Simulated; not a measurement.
# MgAl4 (built on the sites of a database entry of SrGa4): phonon inputs changed, part 2 of 2

Aim: a phonon run on MgAl4 (built on the sites of a database entry of SrGa4) at the usual settings, then tests of other inputs against it.

DFT PBE+D4, scalar-relativistic, plane waves, PAW.

So far, highest frequency on the path or at a solved wavevector (cm⁻¹): step 3 (phonons on a q mesh) 432.

The structure was built from a prototype and need not be the compound's stable phase.

**5. Test: Gaussian smearing 0.01 eV**

The change under test: Gaussian smearing 0.01 eV. Smearing changes how the states near the Fermi level or the gap screen a displacement.

input.yaml

```yaml
crystal:
  lattice:
    - [-2.0310792746, 2.0310792746, 5.8358540954]
    - [2.0310792746, -2.0310792746, 5.8358540954]
    - [2.0310792746, 2.0310792746, -5.8358540954]
  atoms:
    - { symbol: Mg, position: [0.0, 0.0, 0.0] }
    - { symbol: Al, position: [0.3937261687, 0.3937261687, 0.0] }
    - { symbol: Al, position: [0.6062738313, 0.6062738313, 0.0] }
    - { symbol: Al, position: [0.75, 0.25, 0.5] }
    - { symbol: Al, position: [0.25, 0.75, 0.5] }
kpoints:
  mp_grid: { grid: [12, 12, 12] }
hamiltonian:
  xc: pbe
  dispersion: d4
scf:
  occupations: { method: gaussian, width: 0.01 }
output:
  eigenvalues: true
phonons:
  method: dfpt
  qmesh: [2, 2, 2]
  temperatures: { t_max: 1000, t_step: 50 }
  qpath:
    path:
      - [[0.0, 0.0, 0.0], [0.0, 0.0, 0.5], [0.25, 0.25, 0.25], [0.0, 0.5, 0.0], [0.0, 0.0, 0.0], [0.5, 0.5, -0.5], [0.28028202, 0.71971798, -0.28028202]]
      - [[-0.28028202, 0.28028202, 0.28028202], [0.0, 0.0, 0.0]]
      - [[0.0, 0.0, 0.5], [-0.06056405, 0.06056405, 0.5]]
      - [[0.5, 0.5, -0.06056405], [0.5, 0.5, -0.5]]
    npoints: 10
```

On the command line:

```sh
$ dft run input.yaml --threads 8 --pin off --max-ram 14336MiB --backend cpu --events-out ev --progress --plain --runs-dir out
```

Numbers of over 12 decimals in the logs are rounded to 6 here.

The log of the run:

```text
Warning: phonons: the dynamical matrix that this run interpolates holds no multipole term above the dipole-dipole one, and a site of this crystal is no centre of inversion, so its interpolated transverse optical and acoustic branches and sound speeds can stay off near Gamma, and the density of states and the thermodynamics with them. What a run solves at a wave vector of phonons.qpoints, Gamma apart, where the deck admits one, is free of this, and under fd what a larger phonons.supercell samples
Engine: dft, x86_64-unknown-linux-gnu
Pseudopotentials: kind: paw
Pseudopotential: Mg, paw, valence charge 10, recommended cutoff 420 eV (normal), Mg.paw
Pseudopotential: Al, paw, valence charge 3, recommended cutoff 420 eV (normal), Al.paw
Functional definition: PBE
  parameter kappa = 0.804
  parameter beta = 0.066725
  exchange = pbe_x(kappa = kappa, mu = beta*pi^2/3)
  correlation = pbe_c(beta = beta)
Crystal: 5 atoms, lattice volume = 96.298 Å³
Basis set: ecut = 420 eV, 1871 PW (Γ), exchange–correlation on 90×90×90 points (8 copies of the dense FFT grid, shifted against one another)
Bands: 16, of which v1, the nominal top of the filled ones, is band 11 counted from 1 (10 counted from 0)
Symmetry: 16 space group operations
k-points: 163 of 1728
Non-local potential: Mg, projectors of the file, l = 0: 3, l = 1: 2, l = 2: 1
Non-local potential: Al, projectors of the file, l = 0: 2, l = 1: 2, l = 2: 1
PAW form: soft (Blöchl's): semilocal exchange-correlation on the pseudo side does not see the compensation charge
PAW one-centre angular grid: Mg, 110 points (default); XC on 64 Gauss nodes
PAW one-centre angular grid: Al, 110 points (default); XC on 64 Gauss nodes
Initial density: superposition of atomic densities (neutral atoms: chi_scale 0, normalization atom), corrected by the library's trained network
Initial wavefunctions: pseudopotential atomic-orbital guess
Functional: x = pbe(κ = 0.804, μ = 0.219515), c = pbe(β = 0.066725)
SCF iter   1: F=—  HF=-4074.621546 eV  |F-HF|=—  |Δ(HF+E_count)|=         —  Δρ=1.35e-3  dr2=5.77e-3  ethr=1.77e-3  ⟨swp⟩=6.9  Hψ=16599  notcnv=0
preconditioner: auto → Kerker (q_TF=auto, 2.133 Å⁻¹)  [metal: Δε(μ)=0.007 eV  Ē_g=6.220 eV  σ=0.010 eV  W_gap=0.35  n_scr=10 (ndim 8)  ℏωp=14.2 eV  f_vac=0.000  D(μ)=3.54/eV (n_scr^D=32)]
SCF iter   2: F=—  HF=-4074.620875 eV  |F-HF|=—  |Δ(HF+E_count)|=   6.71e-4  Δρ=8.45e-4  dr2=2.23e-3  ethr=2.62e-5  ⟨swp⟩=2.1  Hψ=5775  notcnv=0  defer=110
SCF iter   3: F=—  HF=-4074.620542 eV  |F-HF|=—  |Δ(HF+E_count)|=   3.33e-4  Δρ=3.19e-4  dr2=1.09e-4  ethr=1.01e-5  ⟨swp⟩=2.7  Hψ=4537  notcnv=0  defer=147
SCF iter   4: F=—  HF=-4074.620478 eV  |F-HF|=—  |Δ(HF+E_count)|=   6.40e-5  Δρ=1.08e-4  dr2=9.43e-6  ethr=4.97e-7  ⟨swp⟩=2.1  Hψ=4185  notcnv=0  defer=147
SCF iter   5: F=—  HF=-4074.620474 eV  |F-HF|=—  |Δ(HF+E_count)|=   4.65e-6  Δρ=4.18e-5  dr2=5.74e-7  ethr=4.29e-8  ⟨swp⟩=2.1  Hψ=4113  notcnv=0  defer=147
SCF iter   6: F=—  HF=-4074.620481 eV  |F-HF|=—  |Δ(HF+E_count)|=   7.57e-6  Δρ=8.43e-6  dr2=3.48e-8  ethr=2.61e-9  ⟨swp⟩=2.0  Hψ=3136  notcnv=0  defer=147
SCF iter   7: F=—  HF=-4074.620481 eV  |F-HF|=—  |Δ(HF+E_count)|=   2.69e-8  Δρ=1.15e-6  dr2=6.69e-10  ethr=1.58e-10  ⟨swp⟩=2.2  Hψ=3863  notcnv=0  defer=147
SCF iter   8: F=—  HF=-4074.620481 eV  |F-HF|=—  |Δ(HF+E_count)|=  3.96e-10  Δρ=1.05e-7  dr2=1.29e-11  ethr=3.04e-12  ⟨swp⟩=2.1  Hψ=3621  notcnv=0  defer=147
SCF iter   9: F=-4074.620481 eV  HF=-4074.620481 eV  |F-HF|=1.82e-12  |Δ(HF+E_count)|=  4.55e-13  Δρ=3.67e-8  dr2=7.68e-13  ethr=1.00e-12  ⟨swp⟩=7.8  Hψ=11802  notcnv=0
SCF 1 converged in 9 iterations: F = -4074.620481 eV  dr2 = 7.68e-13
[...]
eigensolver tolerance schedule: the retry pair's looser diagonalisation over-reported the residual by 399244.65 of it (diagonalisation noise at an unbounded share of the residual, at the tolerance the schedule requests for it); recorded, not acted on — ethr = c·dr2/N_el stays at c = 1.0e-1
[...]
SCF 2 converged in 3 iterations: F = -4074.620481 eV  dr2 = 3.17e-12
phonons: the bands overlap, so this run is a metal and interpolates without the dipole-dipole term. If the crystal is really an insulator or semiconductor, its LO-TO splitting is missing
NSCF: frozen V_eff on 163 k-points
NSCF: frozen V_eff on 280 k-points
DFPT response loops at q = (0, 0, 0) (fractional): preconditioner auto → Kerker (q_TF=auto, 2.133 Å⁻¹) (partly filled bands, converged f_vac=0.000); β = 1.00, the filter's whole step (`scf.mixing.beta` (0.50) is not read by the response loops under this deck's `scf.mixing.preconditioner`; to damp them name `kerker` or `kerker_dos`, under which they read `scf.mixing.beta`, and type it under 1.00, their step now; both keys bind the ground state too); Broyden in place of MSR1
NSCF: frozen V_eff on 952 k-points
DFPT response loops at q = (0, 0, -0.5) (fractional): mixed as the last ones told, above
NSCF: frozen V_eff on 952 k-points
DFPT response loops at q = (0, -0.5, 0) (fractional): mixed as the last ones told, above
NSCF: frozen V_eff on 560 k-points
DFPT response loops at q = (-0.5, -0.5, -0.5) (fractional): mixed as the last ones told, above
```

Wall time 4 min (8 threads of Intel Xeon Platinum 8375C at 2.90GHz (Ice Lake), shared host); peak memory 2.1 GiB.

The run was cut off at the time limit after its SCF cycle had converged; no result of it is taken.

The program's message: “Warning: rende”

**6. Summary of results**

- highest optical mode at the zone centre (no LO-TO term), base: 430 cm⁻¹
- lowest optical zone-centre mode, base: 104 cm⁻¹

In words: With Raman by displacements the run was refused at the start: Raman tensors asked of finite displacements. With Gaussian smearing 0.01 eV the run was stopped at its time limit after 241 s, which says nothing on the setting. The base run itself has imaginary modes: it ran to its end, but the structure is not a minimum. The q mesh stands for a supercell only 8.1 Å across, so branches between the solved wavevectors are rough. With no gap, or one that is small against the smearing, the frequencies hang on the k mesh and the smearing, most of all near Kohn anomalies. In the phonons the program treats the change of the C6 weights of the dispersion term with coordination only in part. The starting cell was built on a prototype and not taken from a measurement, so the phase need not exist. These are harmonic frequencies at zero temperature: anharmonic shifts, linewidths and thermal expansion are left out.

[Logs are printed without paths, hosts, clocks, repeated set-up lines and the standing remarks that a program may print on its own settings, such as how far it seeks lower states.]

[Hosts, paths, dates, database ids (printed as entryN), source tags and the programs' standing remarks are cut or masked in the printed files.]
